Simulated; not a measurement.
# Dielectric response of AgBr (001) films, part 5 of 5

How well do thin rocksalt AgBr (001) films screen a perpendicular field?

Plane-wave DFT, PBE, built-in PAW (the session's first sound run).

So far. Step 29 (The bulk crystal): The gap is 0.68 eV. Step 30 (Band edges against the vacuum, levels PBE): The program warns that the averaged potential varies by 0.50 eV in the slab's middle, which these edges carry as an error.

## 31. The bulk with HSE06, k-mesh 6×6×6

This step: plane-wave DFT, HSE06, built-in PAW.

System of this step: rocksalt AgBr. Symmetry: Fm-3m, No. 225, cubic system. Conventional cell: a = 5.770 Å, b = 5.770 Å, c = 5.770 Å, α = 90.00°, β = 90.00°, γ = 90.00°. Nearest to Ag lie 6 Br at 2.88 Å. Nearest to Br lie 6 Ag at 2.88 Å. Farther neighbours and most contacts between anions are not listed.

A hybrid functional removes part of the gap error, and is affordable in the small bulk cell.

Contents of input.yaml:

```yaml
crystal:
  lattice:
    - [0.0, 2.885, 2.885]
    - [2.885, 0.0, 2.885]
    - [2.885, 2.885, 0.0]
  atoms:
    - { symbol: Ag, position: [0.0, 0.0, 0.0] }
    - { symbol: Br, position: [0.5, 0.5, 0.5] }
kpoints:
  mp_grid: { grid: [6, 6, 6] }
hamiltonian:
  xc: hse06
scf:
  occupations: { method: fixed }
  convergence: { dr2_threshold: 1.0e-08 }
output:
  eigenvalues: true
checkpoint:
  write: bulk-hse.run
  compress: false
  write_wavefunctions: false
```

Command:

```console
> dft run input.yaml --threads 4 --pin off --max-ram 8192MiB --backend cpu --events-out ev --progress --plain --runs-dir out
```

Numbers of over 12 decimals in the logs are rounded to 6 here.

Log:

```text
[...]
davidson cushion auto → on  (no smearing: the cushion is to keep the highest requested band from converging to the state above it; pin scf.eigensolver.cushion to override)
Crystal: 2 atoms, lattice volume = 48.025 Å³
Basis set: ecut = 420 eV, 941 PW (Γ)
Bands: 17, of which v1, the nominal top of the filled ones, is band 13 counted from 1 (12 counted from 0)
Symmetry: 48 space group operations
[...]
k-points: 16 of 216
[...]
SCF iter   1: F=—  HF=-10374.353984 eV  |F-HF|=—  |Δ(HF+E_count)|=         —  Δρ=1.80e-3  dr2=1.66e-3  ethr=1.77e-3  ⟨swp⟩=7.3  Hψ=1221  notcnv=0
[...]
SCF iter   2: F=-10374.353750 eV  HF=-10374.353741 eV  |F-HF|=9.24e-6  |Δ(HF+E_count)|=   2.44e-4  Δρ=2.86e-4  dr2=2.37e-5  ethr=9.20e-8  ⟨swp⟩=3.0  Hψ=1546  notcnv=0
SCF 1 stopped early in 2 iterations: F = -10374.353750 eV  dr2 = 2.37e-5
[...]
Exchange kernel: α = 0.2500, screened, ω = 0.2079 Å⁻¹, Wigner–Seitz truncation, v(0) = 1046.7100 eV·Å³, q-mesh 6×6×6, nearest image of the exchange supercell L = 24.48 Å, pair-density grid 18×18×18, without the augmentation charges, whose exchange is taken in its separable form by FFT convolution over the k-point mesh (sized by the pseudopotential files, 24×24×24 at the most), smooth part of the exact exchange by density-matrix convolution
Frozen-core exchange: fock
SCF iter   1: F=—  HF=-10379.740709 eV  |F-HF|=—  |Δ(HF+E_count)|=         —  Δρ=9.43e-3  dr2=4.31e-2  ethr=9.10e-7  ⟨swp⟩=6.1  Hψ=1346  notcnv=0
[...]
SCF iter   6: F=-10379.736883 eV  HF=-10379.736883 eV  |F-HF|=5.43e-8  |Δ(HF+E_count)|=   1.73e-5  Δρ=2.65e-5  dr2=2.01e-6  ethr=2.26e-7  ⟨swp⟩=3.0  Hψ=710  notcnv=0
SCF 2 stopped early in 6 iterations: F = -10379.736883 eV  dr2 = 2.01e-6
[...]
hybrid outer 1: dexx = +1.011e-2 eV, tail = 2.15e-5 eV
[...]
Frozen-core exchange: fock
SCF iter   1: F=—  HF=-10379.737161 eV  |F-HF|=—  |Δ(HF+E_count)|=         —  Δρ=5.15e-5  dr2=3.29e-7  ethr=4.14e-7  ⟨swp⟩=3.0  Hψ=755  notcnv=0
[...]
SCF iter   4: F=-10379.737161 eV  HF=-10379.737161 eV  |F-HF|=1.04e-9  |Δ(HF+E_count)|=   6.73e-8  Δρ=1.88e-6  dr2=1.70e-9  ethr=2.02e-11  ⟨swp⟩=3.9  Hψ=897  notcnv=0
SCF 3 converged in 4 iterations: F = -10379.737161 eV  dr2 = 1.70e-9
hybrid outer 2: dexx = +2.772e-7 eV, tail = 1.86e-8 eV, Δε = 1.38e-3 eV (about 3.97e-5 eV left of the loop's levels)
hybrid SCF converged: 2 outer / 10 inner (+2 warm-up), last move |dexx| = 2.77e-7 eV, tail = 1.86e-8 eV
[...]
Free energy (F): -10379.737162 eV
Frozen-core exchange: fock
[...]
Internal energy: -10379.737162 eV  (E = F + TS)
E sigma→0 (E₀):  -10379.737162 eV
Fermi energy:    7.039808 eV
[...]
--- Band table (eV; the first three rows and the last of 16) ---
  k-point 0: bands = [... 9 lower, 3.7622, 5.2651, 5.2651, 5.2651, 9.0677, 18.3592, 18.3592, 18.3592]
  k-point 1: bands = [... 9 lower, 3.8295, 4.6239, 5.8469, 5.8469, 10.3397, 16.4877, 17.6726, 17.6726]
  k-point 2: bands = [... 9 lower, 3.9754, 4.4862, 6.6753, 6.6753, 11.8605, 15.2515, 15.9651, 15.9651]
  k-point 15: bands = [... 9 lower, 4.1527, 4.3330, 4.4627, 5.3191, 11.4941, 15.6010, 16.7357, 16.7922]
```

Run time: 6.5 s. Hardware: 4 threads of Arm Neoverse V1, shared host; peak memory 1.4 GiB; 22 s of CPU time.

This step gave:

* gap on the k-mesh: 2.028 eV

The gap is 2.03 eV.

## 32. Band edges against the vacuum, levels HSE06

This step: plane-wave DFT, PBE, built-in PAW; band edges against the vacuum, bulk levels by HSE06.

System of this step: AgBr (001), 8 units. The cell holds 16 atoms: 8 Ag and 8 Br. Cell: a = 4.080 Å, b = 4.080 Å, c = 38.195 Å, α = 90.0°, β = 90.0°, γ = 90.0°. It derives from AgBr (rocksalt AgBr). Vacuum lies along c.

The same line-up with the hybrid's levels.

Contents of align.yaml:

```yaml
surface:
  bulk: { run: bulk.run, levels_from: { run: bulk-hse.run } }
  slab: { run: end8.run, axis: 3 }
  face: plus
  period: 2.885
```

Command:

```console
> dft align-bands align.yaml -- --threads 4 --pin off
```

Log:

```text
plus face
ionisation energy 6.031 eV
electron affinity 4.003 eV
  bulk: levels by hse06 on the potential of pbe; from 17.66 to 20.54 Å its average varies by 0.4963 eV and climbs by +0.0000; the bulk's density to 3.20 % (its layers are strained against the bulk's: take a thicker slab or side, or run the bulk at their strain)
  vacuum: slopes by 0.0000 eV/Å; line-up 8.0572 eV
  of the bulk's run: of the levels' run: its band edges are its mesh's, and a band can turn off it. A run with kpoints.band_path: { path: [VBM, CBM], npoints: 1 } finds the zone's; its band edges are of a coarser mesh than the slab's or the interface's, whose density can shift them: a run under levels_from is taken as it is
[...]
```

Run time: 0.09 s. Hardware: 4 threads.

This step gave:

```yaml
ionisation_energy: 6.031 eV
electron_affinity: 4.003 eV
```

Check by hand: ionisation energy less affinity, 6.03 − (4.00) = 2.03 eV, is the bulk gap at this level.

The program warns that the averaged potential varies by 0.50 eV in the slab's middle, which these edges carry as an error.

## 33. A changed input: scf.convergence.dr2_threshold = 1e-08

This step: plane-wave DFT, PBE, built-in PAW.

System of this step: AgBr (001), 3 units. The cell holds 6 atoms: 3 Ag and 3 Br. Its edges and angles: a = 4.080 Å, b = 4.080 Å, c = 23.770 Å, α = 90.0°, β = 90.0°, γ = 90.0°. It derives from AgBr (rocksalt AgBr). Vacuum lies along c.

A run with a changed input: it repeats the earlier run at 0.1 V/Å, 3 units with scf.convergence.dr2_threshold from 1e-10 to 1e-08.

Contents of input.yaml:

```yaml
crystal:
  lattice:
    - [4.08000613, 0.0, 0.0]
    - [0.0, 4.08000613, 0.0]
    - [0.0, 0.0, 23.77]
  atoms:
    - { symbol: Ag, position: [0.5, 0.5, 0.3792489124] }
    - { symbol: Br, position: [0.0, 0.0, 0.3725201898] }
    - { symbol: Ag, position: [0.0, 0.0, 0.4999999977] }
    - { symbol: Br, position: [0.5, 0.5, 0.5000000016] }
    - { symbol: Ag, position: [0.5, 0.5, 0.6207510883] }
    - { symbol: Br, position: [0.0, 0.0, 0.6274798103] }
kpoints:
  mp_grid: { grid: [6, 6, 1] }
hamiltonian:
  xc: pbe
scf:
  occupations: { method: fixed }
  convergence: { dr2_threshold: 1.0e-08 }
efield:
  axis: 3
  dipole_correction: true
  ramp_position: 0.97
  ramp_width: 0.06
  amplitude: 0.1
output:
  write_potential: true
  write_density: true
  volumetric_format: npy
```

Command:

```console
> dft run input.yaml --threads 4 --pin off --max-ram 8192MiB --backend cpu --events-out ev --progress --plain --runs-dir out
```

Log:

```text
[...]
Crystal: 6 atoms, lattice volume = 395.686 Å³
Basis set: ecut = 420 eV, 7751 PW (Γ)
Bands: 47, of which v1, the nominal top of the filled ones, is band 39 counted from 1 (38 counted from 0)
Symmetry: 8 space group operations
k-points: 10 of 36
[...]
SCF iter   9: F=-31122.885169 eV  HF=-31122.885169 eV  |F-HF|=7.98e-9  |Δ(HF+E_count)|=   1.53e-7  Δρ=1.56e-6  dr2=7.53e-9  ethr=1.28e-11  p=0.068 e·Å  D=3.10e-2 V/Å  ΔV_dip=-0.74 eV  dr2_dipole=8.86e-13  V_vac-E_F(+/−)=6.05/4.62 eV  ⟨swp⟩=15.9  Hψ=2556  notcnv=0
SCF 1 converged in 9 iterations: F = -31122.885169 eV  dr2 = 7.53e-9
[...]
SCF converged after 9 iterations
[...]
Free energy (F): -31122.885169 eV
[...]
Internal energy: -31122.885169 eV  (E = F + TS)
E sigma→0 (E₀):  -31122.885169 eV
Fermi energy:    -0.496099 eV
Dipole field:    D = 0.031033 V/Å  (p = 0.067859 e·Å, saw-weighted, corrected)
Work function:   not extracted (applied field tilts the vacuum); planar V_es + V_field profile in the machine report
[...]
--- Band table (eV; the first three rows and the last of 10) ---
  k-point 0: bands = [... 35 lower, -2.3291, -2.3291, -2.2651, -1.9929, 0.3100, 1.2804, 1.5257, 4.1532, ... 4 higher]
  k-point 1: bands = [... 35 lower, -1.8664, -1.7678, -1.7419, -1.5618, 1.1777, 1.8415, 2.1152, 4.3107, ... 4 higher]
  k-point 2: bands = [... 35 lower, -1.3773, -1.1476, -0.9819, -0.8850, 2.6801, 2.9317, 3.2701, 4.3352, ... 4 higher]
  k-point 9: bands = [... 35 lower, -2.7929, -2.5589, -2.3149, -2.0887, 1.0628, 1.8296, 1.8439, 6.1938, ... 4 higher]
```

It took 5.9 s on 4 threads; peak memory 0.75 GiB; 23 s of CPU time.

Numbers from this step:

* gap on the k-mesh: 0.8061 eV
* dipole along the normal: 0.06786 e·Å

```tsv
quantity	this run	earlier run	difference
dipole along the normal (e·Å)	0.06786	0.06786	2.5e-6
gap on the k-mesh (eV)	0.8061	0.8061	1.5e-5
```

Nothing in the table moves by 0.01 in its unit (for the dipole 0.5 % and 5e-5 e·Å). The run took 9 SCF cycles against 11.

## 34. The same run with other settings

This step: plane-wave DFT, PBE, built-in PAW, but for the change named below.

Another changed input: it repeats the earlier run at 0.1 V/Å, 3 units with scf.occupations.method from fixed to methfessel_paxton, scf.occupations.width to 0.005 and hamiltonian.hubbard to sites: [species: Ag, l: d, u_eff: 4.0], double_counting: fll.

input.yaml, as its differences from that of step 33:

```diff
@@ -16,5 +16,6 @@
   xc: pbe
+  hubbard: { sites: [{ species: Ag, l: d, u_eff: 4.0 }], double_counting: fll }
 scf:
-  occupations: { method: fixed }
-  convergence: { dr2_threshold: 1.0e-08 }
+  occupations: { method: methfessel_paxton, width: 0.005 }
+  convergence: { dr2_threshold: 1.0e-10 }
 efield:
```

Log:

```text
Ag: projections on atomic orbitals take those of the free atom [Ar 3d10] 4s2 4p6 4d10 5s1, of charge +0.00 (hamiltonian.pseudopotentials.projection_atoms); the dataset's partial waves leave at most 1.2e-5 of an orbital's norm unspanned inside its sphere
Br: projections on atomic orbitals take those of the free atom [Ar 3d10] 4s2 4p5, of charge +0.00 (hamiltonian.pseudopotentials.projection_atoms); the dataset's partial waves leave at most 2.8e-6 of an orbital's norm unspanned inside its sphere
[...]
Crystal: 6 atoms, lattice volume = 395.686 Å³
Basis set: ecut = 420 eV, 7751 PW (Γ)
Bands: 47, of which v1, the nominal top of the filled ones, is band 39 counted from 1 (38 counted from 0)
Symmetry: 8 space group operations
k-points: 10 of 36
[...]
SCF iter  11: F=-31122.711444 eV  HF=-31122.711444 eV  |F-HF|=3.64e-11  |Δ(HF+E_count)|=  1.53e-10  S|Δr|=    0.00e0  Δρ=1.16e-7  dr2=4.75e-11  ethr=1.00e-12  p=0.067 e·Å  D=3.05e-2 V/Å  ΔV_dip=-0.72 eV  dr2_dipole=9.02e-13  V_vac-E_F(+/−)=5.88/4.43 eV  ⟨swp⟩=12.0  Hψ=1459  notcnv=0
SCF 1 converged in 11 iterations: F = -31122.711444 eV  dr2 = 4.75e-11
[...]
SCF converged after 11 iterations
[...]
Free energy (F): -31122.711444 eV
[...]
Internal energy: -31122.711444 eV  (E = F + TS)
E sigma→0 (E₀):  -31122.711444 eV
Fermi energy:    -0.327232 eV
Step filling:    the computed levels leave a gap of 1.3387 eV = 267.7 smearing widths at the electron count; against every level under it full and every level over it empty, smearing changes F+E_penalty+E_count by +0.00e0 meV and its σ→0 estimate by +0.00e0 meV
Dipole field:    D = 0.030477 V/Å  (p = 0.066645 e·Å, saw-weighted, corrected)
Work function:   not extracted (applied field tilts the vacuum); planar V_es + V_field profile in the machine report
[...]
--- Band table (eV; the first three rows and the last of 10) ---
  k-point 0: bands = [... 35 lower, -2.6050, -2.4282, -2.4282, -2.3260, 0.3421, 1.2980, 1.5521, 4.1479, ... 4 higher]
  k-point 1: bands = [... 35 lower, -2.2394, -2.2046, -2.0499, -1.9541, 1.2024, 1.8695, 2.1486, 4.3097, ... 4 higher]
  k-point 2: bands = [... 35 lower, -1.8453, -1.6991, -1.4571, -1.3464, 2.6977, 2.9574, 3.2982, 4.3526, ... 4 higher]
  k-point 9: bands = [... 35 lower, -3.3787, -3.0109, -2.6379, -2.4888, 1.1040, 1.8570, 1.8720, 6.2156, ... 4 higher]
Occupation matrices written to <dir>
```

Run time: 6.3 s. Hardware: 4 threads; peak memory 0.83 GiB; 24 s of CPU time.

Numbers from this step:

| Quantity | Value |
| --- | --- |
| gap on the k-mesh | 1.339 eV |
| dipole along the normal | 0.06665 e·Å |

```tsv
quantity	this run	earlier run	difference
dipole along the normal (e·Å)	0.06665	0.06786	-0.0012
gap on the k-mesh (eV)	1.339	0.8061	0.53
```

What moves beyond 0.01 in its unit (for the dipole 0.5 % and 5e-5 e·Å): gap on the k-mesh (+0.533 eV) and dipole along the normal (-0.00121 e·Å).

## 35. What came out

```
electronic ε from the thickness series : 5.69
static ε from the thickness series     : 19.3
local electronic ε, middle of 8 units  : 5.77
ionisation energy, levels by PBE       : 5.12 eV
electron affinity, levels by PBE       : 4.45 eV
ionisation energy, levels by HSE06     : 6.03 eV
electron affinity, levels by HSE06     : 4.00 eV
```

In words: The films give an electronic ε of 5.69 and a static ε of 19.3. The slope of the series and the field inside the thickest film give 5.69 and 5.77, in agreement. Ions raise ε from 5.69 to 19.3. HSE06 levels deepen the valence edge by 0.91 eV on the same PBE surface dipole. The alignment warns that the averaged potential still varies by 0.50 eV in the slab's middle, which the band edges carry as an error. The in-plane lattice constants are held at typed bulk values. Semilocal functionals tend to overestimate the electronic ε a little.

[Logs are printed without paths, hosts, clocks, repeated set-up lines and the standing remarks that a program may print on its own settings, such as how far it seeks lower states.]

[Hosts, paths, dates, database ids (printed as entryN), source tags and the programs' standing remarks are cut or masked in the printed files.]

[Maps of the electrostatic potential energy from the program leave out the sawtooth potential of an applied field or a dipole correction, so their vacuum need not be flat; planar profiles and work functions include it.]
